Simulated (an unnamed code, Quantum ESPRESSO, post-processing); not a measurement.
# Mo2CO2 MXene, 1 layer in a field-effect set-up, part 4 of 8

Aim: where the induced charge goes and how the bands change when Mo2CO2 MXene, 1 layer is doped by a gate.

Quantum ESPRESSO 7.5; plane-wave DFT, PBE, GBRV ultrasoft pseudopotentials; geometry by the unnamed code with PAW datasets.

So far. Step 3 (Ground state: neutral sheet, no gate): The run needed 25 iterations to bring the estimated error under 1e-07 Ry. Step 6 (Band structure: neutral sheet, no gate): By band count these two levels touch or overlap: there is no gap, and they are no band edges.

**7. SCF with pw.x: charge -0.0158 e against a gate**

gate = .true. adds a charged plate at zgate that balances tot_charge; a barrier (block_1 to block_2, block_height) keeps the electrons off it, and dipfield leaves the far side free of field. Negative tot_charge adds electrons. The total energies that the log prints beside a gate are not used here.

The input, g1.in:

```
&control
  prefix = 'g1'
  outdir = './out'
  pseudo_dir = './pseudo'
  calculation = 'scf'
  tprnfor = .true.
  tefield = .true.
  dipfield = .true.
  gate = .true.
/
&system
  ibrav = 0
  nat = 5
  ntyp = 3
  ecutwfc = 40
  ecutrho = 200
  occupations = 'smearing'
  smearing = 'fd'
  degauss = 0.004
  edir = 3
  emaxpos = 0.206711
  eopreg = 0.01
  eamp = 0.0
  zgate = 0.218711
  block = .true.
  block_1 = 0.143293
  block_2 = 0.294128
  block_height = 2.0
  tot_charge = -0.0158
  nbnd = 28
/
&electrons
  conv_thr = 1e-07
  mixing_beta = 0.4
  electron_maxstep = 120
  mixing_mode = 'local-TF'
  startingpot = 'file'
/
ATOMIC_SPECIES
  O   15.9990  o_pbe_v1.2.uspp.F.UPF
  Mo  95.9500  mo_pbe_v1.uspp.F.UPF
  C   12.0110  c_pbe_v1.2.uspp.F.UPF
CELL_PARAMETERS angstrom
  3.09197531164812 0.00000000000000 -0.00000000000000
  -1.54598765582406 2.67772916776157 -0.00000000000000
  -0.00000000000000 -0.00000000000000 26.51903931870000
ATOMIC_POSITIONS crystal
  O   0.333333333333 0.666666666667 0.415662055325
  Mo  0.666666666667 0.333333333333 0.457851865078
  C   -0.000000000000 -0.000000000000 0.500000000714
  Mo  0.333333333333 0.666666666667 0.542148131529
  O   0.666666666667 0.333333333333 0.584337947354
K_POINTS automatic
  12 12 1 0 0 0
```

Run with:

```sh
> cp -r out/g0.save out/g1.save
> OMP_NUM_THREADS=1 mpirun -n 4 pw.x -nk 4 -in g1.in > g1.out
```

The program printed:

```text
[banner, memory and clock lines left out]
Program PWSCF v.7.5 starts
[citation notice left out]

[...]
Message from routine setup:
[...]
bravais-lattice index     =            0
     lattice parameter (alat)  =       5.8430  a.u.
     unit-cell volume          =    1481.6890 (a.u.)^3
     number of atoms/cell      =            5
     number of atomic types    =            3
     number of electrons       =        44.02
     number of Kohn-Sham states=           28
     kinetic-energy cutoff     =      40.0000  Ry
     charge density cutoff     =     200.0000  Ry
     scf convergence threshold =      1.0E-07
     mixing beta               =       0.4000
     number of iterations used =            8  local-TF  mixing
     Exchange-correlation= SLA  PW   PBE  PBE
                           (   1   4   3   4   0   0   0)

[...]
PseudoPot. # 1 for O  read from file:
     ./pseudo/o_pbe_v1.2.uspp.F.UPF
     Pseudo is Ultrasoft + core correction, Zval =  6.0
     Generated by new atomic code, or converted to UPF format
     Using radial grid of  737 points,  5 beta functions with:
                l(1) =   0
                l(2) =   0
                l(3) =   1
                l(4) =   1
                l(5) =   2
     Q(r) pseudized with  8 coefficients,  rinner =    0.900   0.900   0.900
                                                       0.900   0.900

     PseudoPot. # 2 for Mo read from file:
     ./pseudo/mo_pbe_v1.uspp.F.UPF
     Pseudo is Ultrasoft + core correction, Zval = 14.0
     Generated by new atomic code, or converted to UPF format
     Using radial grid of  889 points,  6 beta functions with:
                l(1) =   0
                l(2) =   0
                l(3) =   1
                l(4) =   1
                l(5) =   2
                l(6) =   2
     Q(r) pseudized with  6 coefficients,  rinner =    1.000   1.000   1.000
                                                       1.000   1.000

     PseudoPot. # 3 for C  read from file:
     ./pseudo/c_pbe_v1.2.uspp.F.UPF
     Pseudo is Ultrasoft + core correction, Zval =  4.0
     Generated by new atomic code, or converted to UPF format
     Using radial grid of  721 points,  4 beta functions with:
                l(1) =   0
                l(2) =   0
                l(3) =   1
                l(4) =   1
     Q(r) pseudized with  8 coefficients,  rinner =    1.100   1.100   1.100

     atomic species   valence    mass     pseudopotential
     O                 6.00    15.99900     O ( 1.00)
     Mo               14.00    95.95000     Mo( 1.00)
     C                 4.00    12.01100     C ( 1.00)

      6 Sym. Ops. (no inversion) found

                                    s                        frac. trans.

      isym =  1     identity

 cryst.   s( 1) = (     1          0          0      )
                  (     0          1          0      )
                  (     0          0          1      )

 cart.    s( 1) = (  1.0000000  0.0000000  0.0000000 )
                  (  0.0000000  1.0000000  0.0000000 )
                  (  0.0000000  0.0000000  1.0000000 )

      isym =  2     120 deg rotation - cryst. axis [0,0,1]

 cryst.   s( 2) = (     0          1          0      )
                  (    -1         -1          0      )
                  (     0          0          1      )

 cart.    s( 2) = ( -0.5000000 -0.8660254  0.0000000 )
                  (  0.8660254 -0.5000000  0.0000000 )
                  (  0.0000000  0.0000000  1.0000000 )

      isym =  3     120 deg rotation - cryst. axis [0,0,-1]

 cryst.   s( 3) = (    -1         -1          0      )
                  (     1          0          0      )
                  (     0          0          1      )

 cart.    s( 3) = ( -0.5000000  0.8660254  0.0000000 )
                  ( -0.8660254 -0.5000000  0.0000000 )
                  (  0.0000000  0.0000000  1.0000000 )

      isym =  4     inv. 180 deg rotation - cart. axis [1,0,0]

 cryst.   s( 4) = (    -1          0          0      )
                  (     1          1          0      )
                  (     0          0          1      )

 cart.    s( 4) = ( -1.0000000  0.0000000  0.0000000 )
                  (  0.0000000  1.0000000  0.0000000 )
                  (  0.0000000  0.0000000  1.0000000 )

      isym =  5     inv. 180 deg rotation - cryst. axis [0,1,0]

 cryst.   s( 5) = (     1          1          0      )
                  (     0         -1          0      )
                  (     0          0          1      )

 cart.    s( 5) = (  0.5000000  0.8660254  0.0000000 )
                  (  0.8660254 -0.5000000  0.0000000 )
                  (  0.0000000  0.0000000  1.0000000 )

      isym =  6     inv. 180 deg rotation - cryst. axis [1,1,0]

 cryst.   s( 6) = (     0         -1          0      )
                  (    -1          0          0      )
                  (     0          0          1      )

 cart.    s( 6) = (  0.5000000 -0.8660254  0.0000000 )
                  ( -0.8660254 -0.5000000  0.0000000 )
                  (  0.0000000  0.0000000  1.0000000 )

[...]
number of k points=    19  Fermi-Dirac smearing, width (Ry)=  0.0040
[...]
Dense  grid:    70743 G-vectors     FFT dimensions: (  27,  27, 225)

     Smooth grid:    50739 G-vectors     FFT dimensions: (  24,  24, 216)

[...]
total energy              =    -357.28269651 Ry
     estimated scf accuracy    <       0.00000117 Ry

     iteration # 16     ecut=    40.00 Ry     beta= 0.40
[...]
[...]
------------------
[...]
negative rho (up, down):  6.010E-03 0.000E+00

[...]
Dipole               -0.1405 Ry au,         -0.3572 Debye
[...]
total energy              =    -357.28269631 Ry
     estimated scf accuracy    <       0.00000059 Ry

     iteration # 17     ecut=    40.00 Ry     beta= 0.40
[...]
[...]
------------------
[...]
negative rho (up, down):  5.990E-03 0.000E+00

[...]
Dipole               -0.1410 Ry au,         -0.3585 Debye
[...]
total energy              =    -357.28269624 Ry
     estimated scf accuracy    <       0.00000033 Ry

     iteration # 18     ecut=    40.00 Ry     beta= 0.40
[...]
[...]
------------------
[...]
negative rho (up, down):  5.961E-03 0.000E+00

[...]
Dipole               -0.1422 Ry au,         -0.3615 Debye
[...]
End of self-consistent calculation

          k = 0.0000 0.0000 0.0000 (  6311 PWs)   bands (ev):

   -63.2650 -63.1579 -37.6611 -37.1047 -37.1047 -37.0613 -37.0097 -37.0097
   -19.6635 -19.4956 -13.3161  -8.4881  -7.5802  -7.5802  -5.8281  -5.8281
    -5.4064  -3.1079  -3.0353  -3.0353  -2.9727  -2.9727  -1.3036  -0.4169
    -0.4169   1.1515   1.2193   1.2193

     occupation numbers
     1.0000   1.0000   1.0000   1.0000   1.0000   1.0000   1.0000   1.0000
     1.0000   1.0000   1.0000   1.0000   1.0000   1.0000   1.0000   1.0000
     1.0000   1.0000   1.0000   1.0000   1.0000   1.0000   1.0000   0.0031
     0.0031   0.0000   0.0000   0.0000

          k = 0.0000 0.0962 0.0000 (  6285 PWs)   bands (ev):

   -63.2596 -63.1557 -37.6495 -37.1703 -37.1180 -37.0461 -37.0325 -37.0126
   -19.6190 -19.4710 -13.3350  -8.3684  -7.5580  -7.4889  -6.0277  -5.7802
    -5.2601  -3.9354  -3.7287  -2.9973  -2.5283  -2.2792  -1.2536  -0.3232
    -0.2712   1.1464   1.2523   1.2535

     occupation numbers
     1.0000   1.0000   1.0000   1.0000   1.0000   1.0000   1.0000   1.0000
     1.0000   1.0000   1.0000   1.0000   1.0000   1.0000   1.0000   1.0000
     1.0000   1.0000   1.0000   1.0000   1.0000   1.0000   0.9999   0.0006
     0.0002   0.0000   0.0000   0.0000

[...]
the Fermi energy is    -0.7311 ev

!    total energy              =    -357.28269621 Ry
     estimated scf accuracy    <       0.00000010 Ry
     smearing contrib. (-TS)   =      -0.00143669 Ry
     internal energy E=F+TS    =    -357.28125952 Ry

     The total energy is F=E-TS. E is the sum of the following terms:
     one-electron contribution =   -4445.78776091 Ry
     hartree contribution      =    2222.49401477 Ry
     xc contribution           =     -56.85611863 Ry
     ewald contribution        =    1925.81560906 Ry
     electric field correction =       0.00017152 Ry
     gate field correction     =      -2.94717533 Ry

     convergence has been achieved in  18 iterations

     negative rho (up, down):  5.961E-03 0.000E+00

     Forces acting on atoms (cartesian axes, Ry/au):

     atom    1 type  1   force =     0.00000000    0.00000000   -0.00309754
     atom    2 type  2   force =     0.00000000    0.00000000    0.00540194
     atom    3 type  3   force =     0.00000000    0.00000000   -0.00037181
     atom    4 type  2   force =     0.00000000    0.00000000   -0.00130153
     atom    5 type  1   force =     0.00000000    0.00000000   -0.00063105
     The non-local contrib.  to forces
     atom    1 type  1   force =     0.00000000    0.00000000    1.06327911
     atom    2 type  2   force =     0.00000000    0.00000000    0.08500434
     atom    3 type  3   force =     0.00000000    0.00000000   -0.00118172
     atom    4 type  2   force =     0.00000000    0.00000000   -0.08446366
     atom    5 type  1   force =     0.00000000    0.00000000   -1.08590016
     The ionic contribution  to forces
     atom    1 type  1   force =     0.00000000   -0.00000000  -71.73587640
     atom    2 type  2   force =    -0.00000000    0.00000000  -85.89620423
     atom    3 type  3   force =     0.00000000    0.00000000    0.00000083
     atom    4 type  2   force =     0.00000000   -0.00000000   85.89620233
     atom    5 type  1   force =    -0.00000000    0.00000000   71.73587747
     The local contribution  to forces
     atom    1 type  1   force =     0.00000000   -0.00000000   70.63673818
     atom    2 type  2   force =    -0.00000000    0.00000000   85.74058639
     atom    3 type  3   force =     0.00000000    0.00000000   -0.02038442
     atom    4 type  2   force =     0.00000000   -0.00000000  -85.88499565
     atom    5 type  1   force =    -0.00000000    0.00000000  -70.68144589
     The core correction contribution to forces
     atom    1 type  1   force =     0.00000000   -0.00000000   -0.00581710
     atom    2 type  2   force =     0.00000000   -0.00000000   -0.00546317
     atom    3 type  3   force =     0.00000000    0.00000000    0.00001000
     atom    4 type  2   force =    -0.00000000    0.00000000    0.00537098
     atom    5 type  1   force =    -0.00000000    0.00000000    0.00596222
     The Hubbard contrib.    to forces
     atom    1 type  1   force =     0.00000000    0.00000000    0.00000000
     atom    2 type  2   force =     0.00000000    0.00000000    0.00000000
     atom    3 type  3   force =     0.00000000    0.00000000    0.00000000
     atom    4 type  2   force =     0.00000000    0.00000000    0.00000000
     atom    5 type  1   force =     0.00000000    0.00000000    0.00000000
     The SCF correction term to forces
     atom    1 type  1   force =     0.00000000    0.00000000   -0.00033798
     atom    2 type  2   force =     0.00000001   -0.00000001   -0.00136380
     atom    3 type  3   force =    -0.00000000   -0.00000000   -0.00023766
     atom    4 type  2   force =     0.00000001    0.00000000   -0.00040782
     atom    5 type  1   force =     0.00000000    0.00000000   -0.00044880

     Gate contribution to forces:
     atom    1 type  1   force =     0.00000000    0.00000000    0.02442084
     atom    2 type  2   force =     0.00000000    0.00000000    0.04904905
     atom    3 type  3   force =     0.00000000    0.00000000    0.01174971
     atom    4 type  2   force =     0.00000000    0.00000000    0.03319892
     atom    5 type  1   force =     0.00000000    0.00000000    0.01082829

     Total force =     0.006404     Total SCF correction =     0.001549
     SCF correction compared to forces is large: reduce conv_thr to get better values

[...]
```

Read from the output:

```
Fermi energy : -0.7311 eV
```

The run needed 18 iterations to bring the estimated error under 1e-07 Ry.

**8. Density by pp.x**

The input, g1.rho.in:

```
&inputpp
  prefix = 'g1'
  outdir = './out'
  filplot = 'g1.rho.dat'
  plot_num = 0
/
```

Run with:

```sh
> OMP_NUM_THREADS=1 mpirun -n 4 pp.x -in g1.rho.in > g1.rho.out
```

Numbers from this step:

```
electrons by integration : 44.02 e
```

The density integrates to 44.016 electrons, as the 44.02 of the input ask.

**9. Potential by pp.x**

The potential should show the barrier, the kink at the plate, the step of the dipole correction and a flat far side.

The input, g1.pot.in:

```
&inputpp
  prefix = 'g1'
  outdir = './out'
  filplot = 'g1.pot.dat'
  plot_num = 11
/
```

Run with:

```sh
> OMP_NUM_THREADS=1 mpirun -n 4 pp.x -in g1.pot.in > g1.pot.out
```

The program printed:

```text
[banner, memory and clock lines left out]
Program POST-PROC v.7.5 starts
[citation notice left out]

[...]
./out/g1.save/

[...]
negative rho (up, down):  5.961E-03 0.000E+00

     Adding external electric field

     Computed dipole along edir(3) :
        Dipole               -0.1422 Ry au,         -0.3615 Debye
        Dipole field         -0.0012 Ry au,

        Potential amp.        0.1197 Ry
        Total length         49.6126 bohr

     Calling punch_plot, plot_num =  11

     Adding external electric field

     Computed dipole along edir(3) :
        Dipole               -0.1422 Ry au,         -0.3615 Debye
        Dipole field         -0.0012 Ry au,

        Potential amp.        0.1197 Ry
        Total length         49.6126 bohr

     Writing data to file  g1.pot.dat
     Message from routine chdens:
     namelist plot not found or invalid, exiting
```

Electrostatic potential energy of an electron, with the sawtooth; zero at the Fermi level. Table of potential energy, planar mean by z:

```tsv
z (Å)	potential energy, planar mean (eV)
0.0	6.35
0.5	6.35
1.0	6.35
1.5	6.35
2.0	6.35
2.5	6.35
3.0	6.35
3.5	6.35
4.0	26.9
4.5	33.6
5.0	33.6
5.5	33.3
6.0	32.0
6.5	32.2
7.0	32.3
7.5	32.0
8.0	5.47
8.5	5.64
9.0	5.80
9.5	5.88
10.0	5.54
10.5	2.25
11.0	-8.14
11.5	-12.0
12.0	-28.5
12.5	-22.1
13.0	-11.7
13.5	-11.7
14.0	-21.4
14.5	-29.0
15.0	-12.3
15.5	-8.31
16.0	1.99
16.5	5.72
17.0	6.25
17.5	6.34
18.0	6.35
18.5	6.35
19.0	6.35
19.5	6.35
20.0	6.35
20.5	6.35
21.0	6.35
21.5	6.35
22.0	6.35
22.5	6.35
23.0	6.35
23.5	6.35
24.0	6.35
24.5	6.35
25.0	6.35
25.5	6.35
26.0	6.35
```

**10. Induced charge**

The planar mean oscillates, so the rows of the table below give means over windows of 0.88 Å about each position, cut where the curve ends. Its maxima inside the range that stand out by 2 % of the span (Å: e/Å³): 10.37: 0.00130, 11.20: 7.5e-4, 12.14: 3.8e-4, 12.96: 1.2e-4, 14.38: 1.1e-4, 15.20: -7.3e-7. Its minima: 10.96: 5.8e-4, 11.79: -8.9e-5, 12.49: -7.0e-5, 14.03: -6.7e-5, 14.73: -4.7e-5, 15.56: -3.3e-5.

Planar mean against z; means over each step:

```tsv
z (Å)	planar mean (e/Å³)
5.72	-4.8e-8
6.60	-6.1e-7
7.48	-3.9e-6
8.36	1.7e-5
9.24	2.1e-4
10.12	9.8e-4
11.00	7.4e-4
11.88	1.6e-4
12.76	6.6e-5
13.64	-1.2e-5
14.52	1.5e-5
15.40	-1.6e-5
16.28	6.7e-6
17.16	2.4e-6
18.04	2.0e-7
18.92	2.2e-8
```

The running integral, electrons below z by z:

```tsv
z (Å)	running integral, electrons below z (e/Å²)
6	-3.5e-8
7	-6.1e-7
8	-4.3e-6
9	3.3e-5
10	4.6e-4
11	0.00146
12	0.00178
13	0.00190
14	0.00190
15	0.00191
16	0.00190
17	0.00191
18	0.00191
19	0.00191
20	0.00191
21	0.00191
22	0.00191
23	0.00191
24	0.00191
25	0.00191
26	0.00191
```

[end of part 4 of 8]

[Logs are printed without paths, hosts, clocks, repeated set-up lines and the standing remarks that a program may print on its own settings, such as how far it seeks lower states.]

[Hosts, paths, dates, database ids (printed as entryN), source tags and the programs' standing remarks are cut or masked in the printed files.]

[Maps of the electrostatic potential energy from the unnamed code leave out the sawtooth potential of an applied field or a dipole correction, so their vacuum need not be flat; planar profiles and work functions include it.]
